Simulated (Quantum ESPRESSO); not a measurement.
# Strain and the band edges of LaSb (invented, zincblende type), part 2 of 3

Aim: how do the band edges of LaSb (invented, zincblende type) move and split under small strains? The cell was relaxed beforehand at this level; its volume lies 26.3 % under that of the starting entry.

Quantum ESPRESSO 7.5; DFT PBE, scalar-relativistic, plane waves, GBRV ultrasoft pseudopotentials.

So far. Step 6 (Ground state of the strained cell: uniform, -1 %): The run ends at a pressure of 1.08 GPa. Step 8 (Ground state of the strained cell: along z, +1 %): The run ends at a pressure of -0.29 GPa.

## (9) Strained cell: along z, +1 %

bands.in reads:

```
 &control
  verbosity = 'high'
    calculation='bands',
    prefix='x',
    outdir='./tmp',
    pseudo_dir='./pseudo',
 /
 &system
  nbnd = 19
    ibrav=0,
    nat=2,
    ntyp=2,
    ecutwfc=40.0,
    ecutrho=240.0,
    occupations='fixed',
 /
 &electrons
  diago_full_acc = .true.
  diago_thr_init = 1.0d-9
    conv_thr=1.0d-10,
    mixing_beta=0.7,
    electron_maxstep=100,
 /
ATOMIC_SPECIES
 La    138.9055  La.upf
 Sb    121.7600  Sb.upf
CELL_PARAMETERS angstrom
     0.000000000    3.639674833    3.676071581
     3.639674833    0.000000000    3.676071581
     3.639674833    3.639674833    0.000000000
ATOMIC_POSITIONS crystal
 La     0.000000000   0.000000000   0.000000000
 Sb     0.250000000   0.250000000   0.250000000
K_POINTS crystal
 15
  -0.250000000  0.500000000  0.250000000 1
   0.500000000 -0.250000000  0.250000000 1
  -0.250000000  0.250000000  0.500000000 1
  -0.133500678 -0.469944227  0.336443549 1
  -0.469944227 -0.133500678  0.336443549 1
  -0.133500678  0.336443549 -0.469944227 1
  -0.469944227  0.336443549 -0.133500678 1
   0.336443549 -0.133500678 -0.469944227 1
   0.336443549 -0.469944227 -0.133500678 1
   0.000000000  0.409285202  0.409285202 1
   0.409285202  0.000000000  0.409285202 1
   0.409285202  0.409285202  0.000000000 1
  -0.250000000  0.500000000  0.250000000 1
   0.500000000 -0.250000000  0.250000000 1
  -0.250000000  0.250000000  0.500000000 1
```

On the command line:

```console
OMP_NUM_THREADS=1 mpirun -n 4 pw.x -nk 4 -in bands.in > bands.out
```

Log:

```text
[banner, memory and clock lines left out]
Program PWSCF v.7.5

     Atomic positions and unit cell read from directory:
     ./tmp/x.save/

     Message from routine setup:
     using ibrav=0 with symmetry is DISCOURAGED, use correct ibrav instead

     G-vector sticks info

     bravais-lattice index     =            0
     lattice parameter (alat)  =       9.7757  a.u.
     unit-cell volume          =     657.2578 (a.u.)^3
     number of atoms/cell      =            2
     number of atomic types    =            2
     number of electrons       =        26.00
[...]
7.7241   7.7687   7.8172

          k = 0.7107 0.0000-0.3518 (  2804 PWs)   bands (ev):

[...]
7.7249   7.7678   7.8181

          k =-0.0000 0.4782-0.6613 (  2822 PWs)   bands (ev):

[...]
7.7282   7.7635   7.8219

     [... levels at further points cut ...]
          k = 0.7107 0.0000-0.3518 (  2804 PWs)   bands (ev):

   -27.2046 -21.5068 -21.5061 -21.5013 -21.4918 -21.4915 -10.9216 -10.8643
   -10.8473  -1.7699   4.4608   4.5049   5.4307   6.7720   7.5976   7.6745
     7.7249   7.7678   7.8181

     XML data file, pseudopotentials, collected wavefunctions
```

Run time: 5.8 s. Hardware: 4 MPI ranks of Arm Neoverse V1, shared host; peak memory 0.26 GiB; 23 s of CPU time.

From the highest filled level of the list; bands 1 to 13 are filled. Levels at the listed points:

| k1 | k2 | k3 | band 11 (eV) | band 12 (eV) | band 13 (eV) | band 14 (eV) | band 15 (eV) | band 16 (eV) |
| --- | --- | --- | --- | --- | --- | --- | --- | --- |
| -0.25 | 0.5 | 0.25 | -1 | -0.9371 | 0 | 1.308 | 2.13 | 2.222 |
| 0.5 | -0.25 | 0.25 | -1 | -0.9371 | 0 | 1.308 | 2.13 | 2.222 |
| -0.25 | 0.25 | 0.5 | -0.9919 | -0.9478 | -0.0219 | 1.319 | 2.145 | 2.222 |
| -0.1335 | -0.4699 | 0.3364 | -1.335 | -0.5358 | -0.0251 | 1.334 | 2.142 | 2.221 |
| -0.4699 | -0.1335 | 0.3364 | -1.335 | -0.5358 | -0.0251 | 1.334 | 2.142 | 2.221 |
| -0.1335 | 0.3364 | -0.4699 | -1.339 | -0.5301 | -0.0433 | 1.339 | 2.151 | 2.222 |
| -0.4699 | 0.3364 | -0.1335 | -1.348 | -0.5192 | -0.0192 | 1.322 | 2.138 | 2.224 |
| 0.3364 | -0.1335 | -0.4699 | -1.339 | -0.5301 | -0.0433 | 1.339 | 2.151 | 2.222 |
| 0.3364 | -0.4699 | -0.1335 | -1.348 | -0.5192 | -0.0192 | 1.322 | 2.138 | 2.224 |
| 0 | 0.4093 | 0.4093 | -1.638 | -0.1479 | -0.1231 | 1.368 | 2.186 | 2.241 |
| 0.4093 | 0 | 0.4093 | -1.638 | -0.1479 | -0.1231 | 1.368 | 2.186 | 2.241 |
| 0.4093 | 0.4093 | 0 | -1.649 | -0.1178 | -0.1178 | 1.345 | 2.18 | 2.245 |
| -0.25 | 0.5 | 0.25 | -1 | -0.9371 | 0 | 1.308 | 2.13 | 2.222 |
| 0.5 | -0.25 | 0.25 | -1 | -0.9371 | 0 | 1.308 | 2.13 | 2.222 |
| -0.25 | 0.25 | 0.5 | -0.9919 | -0.9478 | -0.0219 | 1.319 | 2.145 | 2.222 |

## (10) Ground state of the strained cell: along z, -1 %

The opposite sign, so that central differences cancel the even orders.

The cell differs from the one that the last finished run ended in (a 5.173 → 5.122 Å, b 5.173 → 5.122 Å, α 60.2 → 59.8°, β 60.2 → 59.8°, γ 59.7 → 60.3°).

scf.in reads:

```
 &control
    calculation='scf',
    prefix='x',
    outdir='./tmp',
    pseudo_dir='./pseudo',
    tprnfor=.true.,
    tstress=.true.,
 /
 &system
    ibrav=0,
    nat=2,
    ntyp=2,
    ecutwfc=40.0,
    ecutrho=240.0,
    occupations='fixed',
    nbnd=15,
 /
 &electrons
    conv_thr=1.0d-10,
    mixing_beta=0.7,
    electron_maxstep=100,
 /
ATOMIC_SPECIES
 La    138.9055  La.upf
 Sb    121.7600  Sb.upf
CELL_PARAMETERS angstrom
     0.000000000    3.639674833    3.603278085
     3.639674833    0.000000000    3.603278085
     3.639674833    3.639674833    0.000000000
ATOMIC_POSITIONS crystal
 La     0.000000000   0.000000000   0.000000000
 Sb     0.250000000   0.250000000   0.250000000
K_POINTS automatic
 6 6 6 0 0 0
```

On the command line:

```console
OMP_NUM_THREADS=1 mpirun -n 4 pw.x -nk 4 -in scf.in > scf.out
```

Log:

```text
[banner, memory and clock lines left out]
Program PWSCF v.7.5

     Message from routine setup:
     using ibrav=0 with symmetry is DISCOURAGED, use correct ibrav instead

     G-vector sticks info

     bravais-lattice index     =            0
     lattice parameter (alat)  =       9.6784  a.u.
     unit-cell volume          =     644.2428 (a.u.)^3
     number of atoms/cell      =            2
     number of atomic types    =            2
     number of electrons       =        26.00
[...]
Total force =     0.000000     Total SCF correction =     0.000000

     Computing stress (Cartesian axis) and pressure

     negative rho (up, down):  5.113E-02 0.000E+00
          total   stress  (Ry/bohr**3)                   (kbar)     P=        3.65
   0.00002475   0.00000000   0.00000000            3.64        0.00        0.00
   0.00000000   0.00002475   0.00000000            0.00        3.64        0.00
   0.00000000   0.00000000   0.00002499            0.00        0.00        3.68

     XML data file, charge density, pseudopotentials, collected wavefunctions
[key lines of the parts left out:]
!    total energy              =    -287.62829751 Ry
convergence has been achieved in  11 iterations
```

The job ended after 15 s (4 MPI ranks; peak memory 0.26 GiB; 61 s of CPU time).

The run ends at a pressure of 0.37 GPa.

## (11) Strained cell: along z, -1 %

bands.in, as its differences from that of step 9:

```diff
@@ -27,4 +27,4 @@
 CELL_PARAMETERS angstrom
-     0.000000000    3.639674833    3.676071581
-     3.639674833    0.000000000    3.676071581
+     0.000000000    3.639674833    3.603278085
+     3.639674833    0.000000000    3.603278085
      3.639674833    3.639674833    0.000000000
```

On the command line:

```console
OMP_NUM_THREADS=1 mpirun -n 4 pw.x -nk 4 -in bands.in > bands.out
```

Log:

```text
[banner, memory and clock lines left out]
Program PWSCF v.7.5

     Atomic positions and unit cell read from directory:
     ./tmp/x.save/

     Message from routine setup:
     using ibrav=0 with symmetry is DISCOURAGED, use correct ibrav instead

     G-vector sticks info

     bravais-lattice index     =            0
     lattice parameter (alat)  =       9.6784  a.u.
     unit-cell volume          =     644.2428 (a.u.)^3
     number of atoms/cell      =            2
     number of atomic types    =            2
     number of electrons       =        26.00
[...]
7.9668   8.0140   8.0662

          k = 0.7036 0.0000-0.3553 (  2756 PWs)   bands (ev):

[...]
7.9660   8.0149   8.0652

          k = 0.0000 0.4734-0.6680 (  2758 PWs)   bands (ev):

[...]
7.9711   8.0072   8.0701

     [... levels at further points cut ...]
          k = 0.7036 0.0000-0.3553 (  2756 PWs)   bands (ev):

   -26.9644 -21.3297 -21.3297 -21.3235 -21.3138 -21.3136 -10.6987 -10.6333
   -10.6223  -1.5928   4.6048   4.6888   5.6519   6.9289   7.7981   7.9136
     7.9660   8.0149   8.0652

     XML data file, pseudopotentials, collected wavefunctions
```

The job ended after 5.5 s (4 MPI ranks; peak memory 0.26 GiB).

From the highest filled level of the list; bands 1 to 13 are filled. Levels at the listed points:

| k1 | k2 | k3 | band 11 (eV) | band 12 (eV) | band 13 (eV) | band 14 (eV) | band 15 (eV) | band 16 (eV) |
| --- | --- | --- | --- | --- | --- | --- | --- | --- |
| -0.25 | 0.5 | 0.25 | -1.04 | -0.9734 | -0.0215 | 1.288 | 2.163 | 2.261 |
| 0.5 | -0.25 | 0.25 | -1.04 | -0.9734 | -0.0215 | 1.288 | 2.163 | 2.261 |
| -0.25 | 0.25 | 0.5 | -1.047 | -0.9631 | 0 | 1.277 | 2.146 | 2.262 |
| -0.1335 | -0.4699 | 0.3364 | -1.395 | -0.545 | -0.0415 | 1.302 | 2.172 | 2.263 |
| -0.4699 | -0.1335 | 0.3364 | -1.395 | -0.545 | -0.0415 | 1.302 | 2.172 | 2.263 |
| -0.1335 | 0.3364 | -0.4699 | -1.391 | -0.5498 | -0.0235 | 1.298 | 2.161 | 2.262 |
| -0.4699 | 0.3364 | -0.1335 | -1.382 | -0.561 | -0.047 | 1.315 | 2.176 | 2.26 |
| 0.3364 | -0.1335 | -0.4699 | -1.391 | -0.5498 | -0.0235 | 1.298 | 2.161 | 2.262 |
| 0.3364 | -0.4699 | -0.1335 | -1.382 | -0.561 | -0.047 | 1.315 | 2.176 | 2.26 |
| 0 | 0.4093 | 0.4093 | -1.702 | -0.1497 | -0.1242 | 1.327 | 2.217 | 2.285 |
| 0.4093 | 0 | 0.4093 | -1.702 | -0.1497 | -0.1242 | 1.327 | 2.217 | 2.285 |
| 0.4093 | 0.4093 | 0 | -1.692 | -0.1544 | -0.1544 | 1.351 | 2.224 | 2.282 |
| -0.25 | 0.5 | 0.25 | -1.04 | -0.9734 | -0.0215 | 1.288 | 2.163 | 2.261 |
| 0.5 | -0.25 | 0.25 | -1.04 | -0.9734 | -0.0215 | 1.288 | 2.163 | 2.261 |
| -0.25 | 0.25 | 0.5 | -1.047 | -0.9631 | 0 | 1.277 | 2.146 | 2.262 |

## (12) Ground state of the strained cell: shear along [111], +1 %

A shear along [111] gives the trigonal potential and C44. The ions follow it, since the sublattices can shift against each other.

The cell differs from the one that the last finished run ended in (a 5.122 → 5.199 Å, b 5.122 → 5.199 Å, c 5.147 → 5.199 Å, α 59.8 → 58.7°, β 59.8 → 58.7°, γ 60.3 → 58.7°).

relax.in reads:

```
 &control
    calculation='relax',
    prefix='x',
    outdir='./tmp',
    pseudo_dir='./pseudo',
    tprnfor=.true.,
    tstress=.true.,
    forc_conv_thr=1.5d-04,
    etot_conv_thr=1.0d-06,
    nstep=40,
 /
 &system
    ibrav=0,
    nat=2,
    ntyp=2,
    ecutwfc=40.0,
    ecutrho=240.0,
    occupations='fixed',
    nbnd=15,
 /
 &electrons
    conv_thr=1.0d-10,
    mixing_beta=0.7,
    electron_maxstep=100,
 /
 &ions
 /
ATOMIC_SPECIES
 La    138.9055  La.upf
 Sb    121.7600  Sb.upf
CELL_PARAMETERS angstrom
     0.072793497    3.676071581    3.676071581
     3.676071581    0.072793497    3.676071581
     3.676071581    3.676071581    0.072793497
ATOMIC_POSITIONS crystal
 La     0.000000000   0.000000000   0.000000000
 Sb     0.250000000   0.250000000   0.250000000
K_POINTS automatic
 6 6 6 0 0 0
```

On the command line:

```console
OMP_NUM_THREADS=1 mpirun -n 4 pw.x -nk 4 -in relax.in > relax.out
```

Log:

```text
[banner, memory and clock lines left out]
Program PWSCF v.7.5

     Message from routine setup:
     using ibrav=0 with symmetry is DISCOURAGED, use correct ibrav instead

     G-vector sticks info

     bravais-lattice index     =            0
     lattice parameter (alat)  =       9.8252  a.u.
     unit-cell volume          =     650.5563 (a.u.)^3
     number of atoms/cell      =            2
     number of atomic types    =            2
     number of electrons       =        26.00
[...]
Gradient error          =      6.6E-06 Ry/Bohr

     bfgs converged in   6 scf cycles and   5 bfgs steps
     (criteria: energy <  1.0E-06 Ry, force <  1.5E-04 Ry/Bohr)

     End of BFGS Geometry Optimization

     Final energy             =    -287.6282857653 Ry

     File ./tmp/x.bfgs deleted, as requested
Begin final coordinates

ATOMIC_POSITIONS (crystal)
La               0.0021678636        0.0021678636        0.0021678636
Sb               0.2478321364        0.2478321364        0.2478321364
End final coordinates

     XML data file, charge density, pseudopotentials, collected wavefunctions
[key lines of the parts left out:]
!    total energy              =    -287.62828577 Ry
convergence has been achieved in   8 iterations
```

Wall time 71 s (4 MPI ranks); peak memory 0.26 GiB.

The relaxation ends 3.2 meV an atom lower, with a largest force of 2.9e-4 eV/Å.

## (13) Strained cell: shear along [111], +1 %

bands.in, as its differences from that of step 11:

```diff
@@ -23,3 +23,3 @@
  /
-ATOMIC_SPECIES
+ ATOMIC_SPECIES
  La    138.9055  La.upf
@@ -27,8 +27,8 @@
 CELL_PARAMETERS angstrom
-     0.000000000    3.639674833    3.603278085
-     3.639674833    0.000000000    3.603278085
-     3.639674833    3.639674833    0.000000000
+     0.072793497    3.676071581    3.676071581
+     3.676071581    0.072793497    3.676071581
+     3.676071581    3.676071581    0.072793497
 ATOMIC_POSITIONS crystal
- La     0.000000000   0.000000000   0.000000000
- Sb     0.250000000   0.250000000   0.250000000
+ La     0.002167864   0.002167864   0.002167864
+ Sb     0.247832136   0.247832136   0.247832136
 K_POINTS crystal
```

On the command line:

```console
OMP_NUM_THREADS=1 mpirun -n 4 pw.x -nk 4 -in bands.in > bands.out
```

Log:

```text
[banner, memory and clock lines left out]
Program PWSCF v.7.5

     Atomic positions and unit cell read from directory:
     ./tmp/x.save/

     Message from routine setup:
     using ibrav=0 with symmetry is DISCOURAGED, use correct ibrav instead

     G-vector sticks info

     bravais-lattice index     =            0
     lattice parameter (alat)  =       9.8252  a.u.
     unit-cell volume          =     650.5563 (a.u.)^3
     number of atoms/cell      =            2
     number of atomic types    =            2
     number of electrons       =        26.00
[...]
7.8478   7.8928   7.9430

          k = 0.7179-0.0035-0.3643 (  2784 PWs)   bands (ev):

[...]
7.8478   7.8928   7.9430

          k = 0.0019 0.4874-0.6762 (  2778 PWs)   bands (ev):

[...]
7.8526   7.8866   7.9475

     [... levels at further points cut ...]
          k = 0.7179-0.0035-0.3643 (  2784 PWs)   bands (ev):

   -27.0829 -21.4159 -21.4152 -21.4099 -21.4003 -21.4000 -10.8082 -10.7468
   -10.7329  -1.6782   4.5333   4.5989   5.5455   6.8511   7.6981   7.7955
     7.8478   7.8928   7.9430

     XML data file, pseudopotentials, collected wavefunctions
```

Elapsed: 5.8 s, on 4 MPI ranks; peak memory 0.26 GiB; 23 s of CPU time.

From the highest filled level of the list; bands 1 to 13 are filled. Levels at the listed points:

| k1 | k2 | k3 | band 11 (eV) | band 12 (eV) | band 13 (eV) | band 14 (eV) | band 15 (eV) | band 16 (eV) |
| --- | --- | --- | --- | --- | --- | --- | --- | --- |
| -0.25 | 0.5 | 0.25 | -1.012 | -0.9466 | 0 | 1.306 | 2.153 | 2.25 |
| 0.5 | -0.25 | 0.25 | -1.012 | -0.9466 | 0 | 1.306 | 2.153 | 2.25 |
| -0.25 | 0.25 | 0.5 | -1.012 | -0.9466 | 0 | 1.306 | 2.153 | 2.25 |
| -0.1335 | -0.4699 | 0.3364 | -1.355 | -0.5332 | -0.0261 | 1.328 | 2.166 | 2.249 |
| -0.4699 | -0.1335 | 0.3364 | -1.355 | -0.5332 | -0.0261 | 1.328 | 2.166 | 2.249 |
| -0.1335 | 0.3364 | -0.4699 | -1.355 | -0.5332 | -0.0261 | 1.328 | 2.166 | 2.249 |
| -0.4699 | 0.3364 | -0.1335 | -1.355 | -0.5332 | -0.0261 | 1.328 | 2.166 | 2.249 |
| 0.3364 | -0.1335 | -0.4699 | -1.355 | -0.5332 | -0.0261 | 1.328 | 2.166 | 2.249 |
| 0.3364 | -0.4699 | -0.1335 | -1.355 | -0.5332 | -0.0261 | 1.328 | 2.166 | 2.249 |
| 0 | 0.4093 | 0.4093 | -1.66 | -0.1591 | -0.098 | 1.358 | 2.21 | 2.271 |
| 0.4093 | 0 | 0.4093 | -1.66 | -0.1591 | -0.098 | 1.358 | 2.21 | 2.271 |
| 0.4093 | 0.4093 | 0 | -1.66 | -0.1591 | -0.098 | 1.358 | 2.21 | 2.271 |
| -0.25 | 0.5 | 0.25 | -1.012 | -0.9466 | 0 | 1.306 | 2.153 | 2.25 |
| 0.5 | -0.25 | 0.25 | -1.012 | -0.9466 | 0 | 1.306 | 2.153 | 2.25 |
| -0.25 | 0.25 | 0.5 | -1.012 | -0.9466 | 0 | 1.306 | 2.153 | 2.25 |

## (14) Ground state of the strained cell: shear along [111], -1 %

The same strain reversed: the difference of the two runs gives the linear term.

The cell differs from the one that the last finished run ended in (a 5.199 → 5.096 Å, b 5.199 → 5.096 Å, c 5.199 → 5.096 Å, α 58.7 → 61.3°, β 58.7 → 61.3°, γ 58.7 → 61.3°).

relax.in, as its differences from that of step 12:

```diff
@@ -31,5 +31,5 @@
 CELL_PARAMETERS angstrom
-     0.072793497    3.676071581    3.676071581
-     3.676071581    0.072793497    3.676071581
-     3.676071581    3.676071581    0.072793497
+    -0.072793497    3.603278085    3.603278085
+     3.603278085   -0.072793497    3.603278085
+     3.603278085    3.603278085   -0.072793497
 ATOMIC_POSITIONS crystal
```

On the command line:

```console
OMP_NUM_THREADS=1 mpirun -n 4 pw.x -nk 4 -in relax.in > relax.out
```

Log:

```text
[banner, memory and clock lines left out]
Program PWSCF v.7.5

     Message from routine setup:
     using ibrav=0 with symmetry is DISCOURAGED, use correct ibrav instead

     G-vector sticks info

     bravais-lattice index     =            0
     lattice parameter (alat)  =       9.6307  a.u.
     unit-cell volume          =     650.5537 (a.u.)^3
     number of atoms/cell      =            2
     number of atomic types    =            2
     number of electrons       =        26.00
[...]
Gradient error          =      2.8E-06 Ry/Bohr

     bfgs converged in   6 scf cycles and   5 bfgs steps
     (criteria: energy <  1.0E-06 Ry, force <  1.5E-04 Ry/Bohr)

     End of BFGS Geometry Optimization

     Final energy             =    -287.6283074782 Ry

     File ./tmp/x.bfgs deleted, as requested
Begin final coordinates

ATOMIC_POSITIONS (crystal)
La              -0.0023864804       -0.0023864804       -0.0023864804
Sb               0.2523864804        0.2523864804        0.2523864804
End final coordinates

     XML data file, charge density, pseudopotentials, collected wavefunctions
[key lines of the parts left out:]
!    total energy              =    -287.62830748 Ry
convergence has been achieved in   7 iterations
```

Wall time 70 s (4 MPI ranks); peak memory 0.26 GiB; 4.6 min of CPU time.

The relaxation ends 3.8 meV an atom lower, with a largest force of 1.2e-4 eV/Å.

(Continued in part 3 of 3.)

[Launcher and loader lines and one remark on files are left out of these logs.]

[Logs are printed without paths, hosts, clocks, repeated set-up lines and the standing remarks that a program may print on its own settings, such as how far it seeks lower states.]

[Hosts, paths, dates, database ids (printed as entryN), source tags and the programs' standing remarks are cut or masked in the printed files.]
